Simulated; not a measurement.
## Mo2CO2 MXene bilayer (AA) in a perpendicular field

What dipole does a perpendicular field induce in the Mo2CO2 MXene bilayer (AA)? A positive field points along +c.

Program: an electronic-structure code. Level of theory: plane-wave DFT, PBE-D3(BJ), built-in PAW, in the first sound run; inputs show where later runs differ. Results are calculated unless marked as measured.

Most raw output is cut from this account.

### 1. The structure

The cell holds 10 atoms: 4 O, 4 Mo and 2 C. Cell: a = 3.025 Å, b = 3.025 Å, c = 54.838 Å, α = 90.0°, β = 90.0°, γ = 120.0°. Regions: layer 1: Mo2CO2 MXene, 5 atoms (2 O, 2 Mo and 1 C); layer 2: Mo2CO2 MXene, 5 atoms (2 O, 2 Mo and 1 C). Vacuum lies along c.

### 2. Relaxation

The starting cell is a guess, so the in-plane lattice and the atoms are relaxed first, with the slab cut off from its images along the normal.

input.yaml

```yaml
crystal:
  lattice:
    - [3.024736, 0.0, 0.0]
    - [-1.512368, 2.6194982157, 0.0]
    - [0.0, 0.0, 54.8380786347]
  atoms:
    - { symbol: O, position: [0.3333333333, 0.6666666667, 0.3911515599] }
    - { symbol: Mo, position: [0.6666666667, 0.3333333333, 0.4105913259] }
    - { symbol: C, position: [0.0, 0.0, 0.4323550395] }
    - { symbol: Mo, position: [0.3333333333, 0.6666666667, 0.4541187532] }
    - { symbol: O, position: [0.6666666667, 0.3333333333, 0.4735585192] }
    - { symbol: O, position: [0.3333333333, 0.6666666667, 0.5264414808] }
    - { symbol: Mo, position: [0.6666666667, 0.3333333333, 0.5458812468] }
    - { symbol: C, position: [0.0, 0.0, 0.5676449605] }
    - { symbol: Mo, position: [0.3333333333, 0.6666666667, 0.5894086741] }
    - { symbol: O, position: [0.6666666667, 0.3333333333, 0.6088484401] }
  periodic: [true, true, false]
kpoints:
  mp_grid: { grid: [12, 12, 1] }
hamiltonian:
  xc: pbe
  dispersion: d3bj
scf:
  occupations: { method: fermi_dirac, width: 0.05 }
  convergence: { dr2_threshold: 1.0e-09 }
relax:
  f_tol: 0.004
  max_steps: 90
  cell: {}
output:
  write_potential: true
  write_density: true
  volumetric_format: npy
```

Command:

```sh
dft run input.yaml --threads 4 --pin off --max-ram 6144MiB --backend cpu --events-out ev --progress --plain --runs-dir out
```

Wall time 69 s (4 threads of Intel Xeon Platinum 8488C (Sapphire Rapids), shared host); peak memory 1.3 GiB.

Step by step:

```tsv
step	energy less that of the first step (eV)	largest force component (eV/Å)	volume (Å³)
1	0.0000	1.6171	434.50
2	-0.3281	0.7899	447.74
3	-0.3423	0.8866	448.43
4	-0.3794	0.1891	446.99
5	-0.3811	0.1304	450.44
6	-0.3854	0.0031	449.09
7	-0.3854	0.0023	449.13
8*	-0.4007	0.0020	449.13
9	-0.4004	0.0035	449.60
10	-0.4004	0.0002	449.55
11*	-0.4008	0.0003	449.55
```

Relaxation steps marked * repeat the geometry before them on a plane-wave basis chosen anew for their cell, so energy and pressure can jump there.

Forces are held to the 12 operations that the run works with; a distortion that breaks them can't arise in this run.

```tsv
cell as run	before	after	change
a (Å)	3.025	3.077	+1.7 %
b (Å)	3.025	3.077	+1.7 %
```

The atoms that moved most (Å, along periodic axes as changes of fractional coordinates times the final cell, across vacuum about the mean position):

```tsv
atom	dx	dy	dz	length
Mo9	0.000	0.000	-0.374	0.374
Mo2	0.000	0.000	0.374	0.374
O10	0.000	0.000	-0.317	0.317
O1	0.000	0.000	0.317	0.317
C8	0.000	0.000	-0.296	0.296
C3	0.000	0.000	0.296	0.296
O6	0.000	0.000	-0.267	0.267
O5	0.000	0.000	0.267	0.267
```

The relaxed structure:

```cif
data_structure
_symmetry_space_group_name_H-M 'P 1'
_symmetry_Int_Tables_number 1
_cell_length_a 3.0767
_cell_length_b 3.0767
_cell_length_c 54.8381
_cell_angle_alpha 90.000
_cell_angle_beta 90.000
_cell_angle_gamma 120.000
_cell_volume 449.55
loop_
_atom_site_label
_atom_site_type_symbol
_atom_site_fract_x
_atom_site_fract_y
_atom_site_fract_z
_atom_site_occupancy
O1 O 0.33333 0.66667 0.39693 1
Mo2 Mo 0.66667 0.33333 0.41741 1
C3 C 0.00000 0.00000 0.43776 1
Mo4 Mo 0.33333 0.66667 0.45813 1
O5 O 0.66667 0.33333 0.47842 1
O6 O 0.33333 0.66667 0.52158 1
Mo7 Mo 0.66667 0.33333 0.54187 1
C8 C 0.00000 0.00000 0.56224 1
Mo9 Mo 0.33333 0.66667 0.58259 1
O10 O 0.66667 0.33333 0.60307 1
```

This step gave:

```yaml
energy_at_zero_smearing: -22597.4913 eV
```

The lattice constant a goes from 3.025 to 3.077 Å.

### 3. Atoms held, field 0

A sawtooth potential applies the field, turning back in the middle of the vacuum. With the dipole correction the typed value is the field outside the slab. The induced dipole is small, so the SCF threshold is tight.

The cell differs from the one that the last finished run ended in (c 54.838 → 29.304 Å).

input.yaml

```yaml
crystal:
  lattice:
    - [3.0766685142, 0.0, 0.0]
    - [-1.5383342571, 2.6644730923, 0.0]
    - [0.0, 0.0, 29.3040431504]
  atoms:
    - { symbol: O, position: [0.3333333333, 0.6666666667, 0.3071248549] }
    - { symbol: Mo, position: [0.6666666667, 0.3333333333, 0.3454429492] }
    - { symbol: C, position: [0.0, 0.0, 0.3835289156] }
    - { symbol: Mo, position: [0.3333333333, 0.6666666667, 0.4216462892] }
    - { symbol: O, position: [0.6666666667, 0.3333333333, 0.4596251161] }
    - { symbol: O, position: [0.3333333333, 0.6666666667, 0.5403748839] }
    - { symbol: Mo, position: [0.6666666667, 0.3333333333, 0.5783537108] }
    - { symbol: C, position: [0.0, 0.0, 0.6164710844] }
    - { symbol: Mo, position: [0.3333333333, 0.6666666667, 0.6545570508] }
    - { symbol: O, position: [0.6666666667, 0.3333333333, 0.6928751451] }
kpoints:
  mp_grid: { grid: [18, 18, 1] }
  band_path:
    path: [[0, 0, 0], [0.5, 0, 0], [0.33333333, 0.33333333, 0], [0, 0, 0]]
    npoints: 16
hamiltonian:
  xc: pbe
  dispersion: d3bj
scf:
  occupations: { method: fermi_dirac, width: 0.05 }
  convergence: { dr2_threshold: 1.0e-10 }
efield:
  axis: 3
  dipole_correction: true
  ramp_position: 0.97
  ramp_width: 0.06
  amplitude: 0
output:
  dos: { projected: true, e_range: [-6, 5] }
  bader: true
  write_potential: true
  write_density: true
  volumetric_format: npy
  elf: true
```

The job ended after 33 s (4 threads; peak memory 0.99 GiB; 2.2 min of CPU time).

This step gave:

* energy at zero smearing: -22597.4939 eV
* work function, upper face: 6.329 eV
* dipole along the normal: 5.79e-7 e·Å

Running mean over a fixed 2.8 Å (it still follows the layers) of the planar mean; the ramp of the sawtooth is left out. Table of electron's electrostatic potential energy less the Fermi level by z:

```tsv
z (Å)	electron's electrostatic potential energy less the Fermi level (eV)
3.5	6.33
4.0	6.33
4.5	6.33
5.0	6.33
5.5	6.33
6.0	6.32
6.5	6.29
7.0	6.05
7.5	4.68
8.0	2.05
8.5	-1.76
9.0	-6.59
9.5	-10.4
10.0	-13.2
10.5	-14.7
11.0	-16.3
11.5	-16.2
12.0	-14.7
12.5	-13.1
13.0	-10.3
13.5	-6.52
14.0	-2.19
14.5	-0.253
15.0	-0.686
15.5	-3.74
16.0	-8.17
16.5	-11.5
17.0	-13.9
17.5	-15.3
18.0	-16.6
18.5	-15.7
19.0	-14.2
19.5	-12.3
20.0	-9.08
20.5	-4.73
21.0	-0.0908
21.5	3.20
22.0	5.41
22.5	6.20
23.0	6.31
23.5	6.33
24.0	6.33
24.5	6.33
25.0	6.33
25.5	6.33
26.0	6.33
```

The density of states has structure finer than the step of the table below, so its rows give means over 0.2 eV, whole bins alone (the curve runs from -6 to 1.64 eV). Peaks (eV: height): -5.94: 20.1, -4.43: 18.0, 0.62: 13.5, 1.31: 27.6, 1.36: 28.2, 1.44: 24.2, 1.55: 13.3.

The density of states by energy, zero at the Fermi level; means over each step:

energy (eV), density of states (states/eV a cell) and a bar:
```
     -5.8        9.4 ##############
     -5.6        7.6 ###########
     -5.4        6.4 #########
     -5.2        7.7 ###########
     -5.0        8.5 ############
     -4.8        7.0 ##########
     -4.6        8.1 ############
     -4.4        8.0 ############
     -4.2        9.3 ##############
     -4.0        6.6 #########
     -3.8        8.1 ############
     -3.6        5.1 ######
     -3.4        4.4 #####
     -3.2        3.9 ####
     -3.0        5.6 #######
     -2.8        4.2 #####
     -2.6        1.5 
     -2.4        2.0 #
     -2.2        2.4 ##
     -2.0        4.1 #####
     -1.8        6.8 #########
     -1.6        3.0 ###
     -1.4        2.6 ##
     -1.2        2.3 #
     -1.0        2.4 ##
     -0.8        2.5 ##
     -0.6        3.6 ####
     -0.4        4.8 ######
     -0.2        4.0 ####
      0.0        4.0 ####
      0.2        4.8 ######
      0.4        7.7 ###########
      0.6       10.1 ###############
      0.8        3.4 ###
      1.0        2.6 ##
      1.2        6.3 ########
      1.4       18.3 ##############################
```

Projected DOS per atom over height of the atomic layer and energy from the Fermi level. Layers: O Mo C Mo O O Mo C Mo O from below.

Ten even steps from '_' (0.09 states/eV) to '@' (2.88 states/eV), each cell a mean:
```
..@@..@@....@@..@@..
__::__::____::__::__
__--__--____--__--__
__**__**____**__**__
__::__::____::__::__
__::__::____::__::__
__..__..____..__..__
______..____..______
____________________
....__........__....
....__........__....
____________________
..______....______..
::__..__::::__..__::
::______::::______::
--......----......--
--..__..====..__..--
++..__..----..__..++
==..__..====..__..==
::::__::====::__::::
::::::::::::::::::::
----::--::::--::----
```
Columns: height of the atomic layer (Å) from 9 to 20.3 (not evenly spaced); rows upwards: energy from the Fermi level (eV) from -5.96 to 1.6.

The electronic bands at the labelled points (eV, zero at the Fermi level):

```tsv
point	band 41	band 42	band 43	band 44	band 45	band 46	band 47	band 48
Γ	-2.29	-2.25	-2.25	-2.07	-0.63	-0.54	0.30	0.30
halfway	-2.07	-1.90	-0.68	-0.64	0.36	0.51	0.74	0.80
M	-2.35	-2.14	0.31	0.32	0.33	0.35	1.23	1.23
halfway	-1.59	-1.42	0.06	0.06	0.11	0.13	1.32	1.36
K	-0.62	-0.58	-0.51	-0.51	-0.40	-0.40	1.47	1.47
halfway	-1.63	-1.55	-0.91	-0.78	0.64	0.67	1.06	1.08
Γ	-2.29	-2.25	-2.25	-2.07	-0.63	-0.54	0.30	0.30
```

Valence density in the ca plane at fractional y = 0.333, with atoms of Mo and O within 0.2 Å of it. It is the smooth field of the valence electrons, not physical close to the nuclei.

Ten even steps from '0' (0.0 e/Å³) to '9' (6.9 e/Å³), each cell a mean:
```
00000000000000000001231000000110000000132100
00000000000000000014884100001563000001587410
00000000000000000015996100002795100001699510
00000000000000000003774100001452000001477300
00000000000000000001221000000110000000122100
00000000000000000000000000110000000000000000
00000000000000000000000001110000000000000000
00000000000000000000000000000000000000000000
```
Columns run along c (16.0 Å, from fractional 0.09 to 0.64 of the cell), rows up along a (3.1 Å). Atoms in or near the plane, at fractional coordinates: Mo at (0.35, 0.67), O at (0.46, 0.67), Mo at (0.58, 0.67).

ELF in the ca plane at fractional y = 0.333, with atoms of Mo and O within 0.2 Å of it. It is the smooth field of the valence electrons, not physical close to the nuclei.

Values, 5 rows by 16 columns, each cell a mean:
```
0.00 0.00 0.00 0.00 0.00 0.00 0.04 0.17 0.55 0.37 0.23 0.50 0.70 0.09 0.22 0.59
0.00 0.00 0.00 0.00 0.00 0.00 0.01 0.18 0.60 0.48 0.17 0.59 0.73 0.15 0.34 0.60
0.00 0.00 0.00 0.00 0.00 0.00 0.05 0.19 0.55 0.38 0.22 0.50 0.69 0.10 0.24 0.59
0.00 0.00 0.00 0.00 0.00 0.01 0.19 0.49 0.23 0.46 0.32 0.23 0.17 0.19 0.45 0.23
0.00 0.00 0.00 0.00 0.00 0.01 0.19 0.51 0.22 0.48 0.32 0.21 0.15 0.19 0.46 0.22
```
Columns run along c (16.0 Å, from fractional 0.05 to 0.60 of the cell), rows up along a (3.1 Å). Atoms in or near the plane, at fractional coordinates: Mo at (0.35, 0.67), O at (0.46, 0.67), Mo at (0.58, 0.67).

Electrostatic potential energy in the ca plane at fractional y = 0.333, with atoms of Mo and O within 0.2 Å of it. With pseudopotentials it is smooth inside the atoms' cores, unlike the true potential.

Values in eV, 5 rows by 16 columns, each cell a mean:
```
 10  10  10  10  10   9  -1 -42 -14   1  -7  -2   8  -6 -44  -8
 10  10  10  10  10   9  -8 -64 -29   3 -24 -22   8 -17 -66 -18
 10  10  10  10  10   9  -1 -42 -14   0  -8  -3   8  -6 -44  -8
 10  10  10  10  10   9   4  -3  -1 -10  -5   7   9   3  -3  -1
 10  10  10  10  10   9   5  -2  -1 -10  -5   7   9   4  -2  -1
```
Columns run along c (16.0 Å, from fractional 0.09 to 0.64 of the cell; values clipped at the 3rd and 97th percentile), rows up along a (3.1 Å). Atoms in or near the plane, at fractional coordinates: Mo at (0.35, 0.67), O at (0.46, 0.67), Mo at (0.58, 0.67).

The work function of the upper face is 6.33 eV.

### 4. Single point, field 0.03 V/Å

input.yaml, as its differences from that of step 3:

```diff
@@ -32,6 +32,4 @@
   ramp_width: 0.06
-  amplitude: 0
+  amplitude: 0.03
 output:
-  dos: { projected: true, e_range: [-6, 5] }
-  bader: true
   write_potential: true
@@ -39,2 +37 @@
   volumetric_format: npy
-  elf: true
```

Run time: 18 s. Hardware: 4 threads; peak memory 0.93 GiB; 70 s of CPU time.

The dipole is 0.0167 e·Å.

### 5. Single point, field -0.03 V/Å

input.yaml, as its differences from that of step 4:

```diff
@@ -32,3 +32,3 @@
   ramp_width: 0.06
-  amplitude: 0.03
+  amplitude: -0.03
 output:
```

Wall time 18 s (4 threads); peak memory 0.93 GiB.

The dipole is -0.0167 e·Å.

### 6. Single point, field 0.15 V/Å

input.yaml, as its differences from that of step 5:

```diff
@@ -32,3 +32,3 @@
   ramp_width: 0.06
-  amplitude: -0.03
+  amplitude: 0.15
 output:
```

It took 18 s on 4 threads; peak memory 0.9 GiB; 70 s of CPU time.

The dipole is 0.0834 e·Å.

### 7. Atoms held, field 0.25 V/Å

input.yaml, as its differences from that of step 6:

```diff
@@ -32,3 +32,3 @@
   ramp_width: 0.06
-  amplitude: 0.15
+  amplitude: 0.25
 output:
```

Elapsed: 18 s, on 4 threads; peak memory 0.93 GiB; 70 s of CPU time.

The dipole is 0.139 e·Å.

### 8. Single point, field -0.25 V/Å

input.yaml, as its differences from that of step 7:

```diff
@@ -32,4 +32,6 @@
   ramp_width: 0.06
-  amplitude: 0.25
+  amplitude: -0.25
 output:
+  dos: { projected: true, e_range: [-6, 5] }
+  bader: true
   write_potential: true
@@ -37 +39,2 @@
   volumetric_format: npy
+  elf: true
```

The job ended after 36 s (4 threads; peak memory 0.96 GiB; 2.4 min of CPU time).

The dipole is -0.139 e·Å.

### 9. Response, atoms held

This step: plane-wave DFT, PBE-D3(BJ), built-in PAW; response to a field along the normal, atoms held.

The dipoles give the slope, and the difference of two potentials shows where the field is screened.

Numbers from this step:

```yaml
equivalent_conductor_thickness_p_eps_0ae: 12.27 Å
distance_between_the_outer_atoms: 11.30 Å
```

The dipole of the cell by applied field:

```tsv
applied field (V/Å)	dipole of the cell (e·Å)
-0.250	-0.139
-0.030	-0.0167
0.000	5.8e-7
0.030	0.0167
0.150	0.0834
0.250	0.139
```

Local field over the applied field, running mean. From the potentials at -0.03 and 0.03 V/Å; running mean over 2.5 Å. Local field over applied field against z:

z (Å), local field over applied field and a bar from the least value:
```
        5      0.999 ##############################
        6      0.993 ##############################
        7      0.928 ############################
        8      0.671 ####################
        9      0.323 ##########
       10      0.083 ###
       11      0.014 #
       12     -0.003 
       13      0.002 
       14      0.010 
       15      0.013 
       16      0.004 
       17     -0.004 
       18      0.005 
       19      0.049 ##
       20      0.228 #######
       21      0.565 #################
       22      0.871 ##########################
       23      0.985 ##############################
       24      0.999 ##############################
       25      1.000 ##############################
```

The induced electron density oscillates, so the rows of the table below give means over windows of 0.5 Å about each position, cut where the curve ends. Its maxima inside the range that stand out by 2 % of the span (Å: e/Å³ per V/Å): 8.35: 0.00377, 9.23: 0.00211, 10.11: 9.3e-4, 10.99: 2.7e-4, 12.31: 2.3e-4, 15.82: 1.6e-4, 17.44: 2.0e-4, 18.75: 5.0e-5, 19.63: 3.3e-5, 20.37: -0.00156. Its minima: 8.94: 0.00156, 9.67: -3.3e-5, 10.55: -5.0e-5, 11.87: -2.0e-4, 13.48: -1.6e-4, 17.00: -2.3e-4, 18.32: -2.7e-4, 19.19: -9.3e-4, 20.07: -0.00211, 20.95: -0.00377.

Electrons, planar mean, per unit field. Table of induced electron density by z; means over each step:

```tsv
z (Å)	induced electron density (e/Å³ per V/Å)
4.5	5.2e-7
5.0	1.9e-6
5.5	7.4e-6
6.0	2.8e-5
6.5	9.8e-5
7.0	3.4e-4
7.5	0.00104
8.0	0.00263
8.5	0.00332
9.0	0.00189
9.5	8.7e-4
10.0	5.1e-4
10.5	1.7e-4
11.0	2.3e-4
11.5	-5.6e-5
12.0	-5.7e-5
12.5	1.3e-4
13.0	-8.3e-5
13.5	-1.3e-4
14.0	-8.9e-5
14.5	-2.6e-5
15.0	5.6e-5
15.5	1.1e-4
16.0	1.1e-4
16.5	3.8e-5
17.0	-1.4e-4
17.5	1.5e-4
18.0	-9.4e-5
18.5	-1.8e-4
19.0	-4.5e-4
19.5	-2.7e-4
20.0	-0.00156
20.5	-0.00226
21.0	-0.00346
21.5	-0.00190
22.0	-6.9e-4
22.5	-2.1e-4
23.0	-6.0e-5
23.5	-1.7e-5
24.0	-4.3e-6
24.5	-1.2e-6
25.0	-3.2e-7
```

By hand: between -0.03 and 0.03 V/Å the dipole changes by 0.03335 e·Å, a slope of 0.5559 e·Å²/V. A perfect conductor of thickness t has p = ε₀AEt, so t = 180.95 × 0.5559 / 8.198 = 12.27 Å (e/ε₀ = 180.95 V·Å, A in Å²).

The induced dipole is that of a conductor 12.27 Å thick.

### 10. With spin-orbit coupling, k-mesh 12×12×1

This step: plane-wave DFT, PBE, fully relativistic PAW with spin-orbit coupling.

Heavy atoms split their bands by spin-orbit coupling, so this run uses fully relativistic files and two-component states.

input.yaml, as its differences from that of step 8:

```diff
@@ -17,3 +17,3 @@
 kpoints:
-  mp_grid: { grid: [18, 18, 1] }
+  mp_grid: { grid: [12, 12, 1] }
   band_path:
@@ -23,6 +23,9 @@
   xc: pbe
-  dispersion: d3bj
+  pseudopotentials: { kind: paw_fr }
+magnetization:
+  noncollinear: true
+  spin_orbit: true
 scf:
   occupations: { method: fermi_dirac, width: 0.05 }
-  convergence: { dr2_threshold: 1.0e-10 }
+  convergence: { dr2_threshold: 1.0e-09 }
 efield:
@@ -32,6 +35,4 @@
   ramp_width: 0.06
-  amplitude: -0.25
+  amplitude: 0
 output:
-  dos: { projected: true, e_range: [-6, 5] }
-  bader: true
   write_potential: true
@@ -39,2 +40 @@
   volumetric_format: npy
-  elf: true
```

It took 94 s on 4 threads; peak memory 2.6 GiB.

Numbers from this step:

```yaml
energy_at_zero_smearing: -22599.3963 eV
work_function_upper_face: 6.333 eV
dipole_along_the_normal: 8.38e-6 e·Å
```

[end of part 1 of 2]

[Logs are printed without paths, hosts, clocks, repeated set-up lines and the standing remarks that a program may print on its own settings, such as how far it seeks lower states.]

[Hosts, paths, dates, database ids (printed as entryN), source tags and the programs' standing remarks are cut or masked in the printed files.]

[Maps of the electrostatic potential energy from the program leave out the sawtooth potential of an applied field or a dipole correction, so their vacuum need not be flat; planar profiles and work functions include it.]
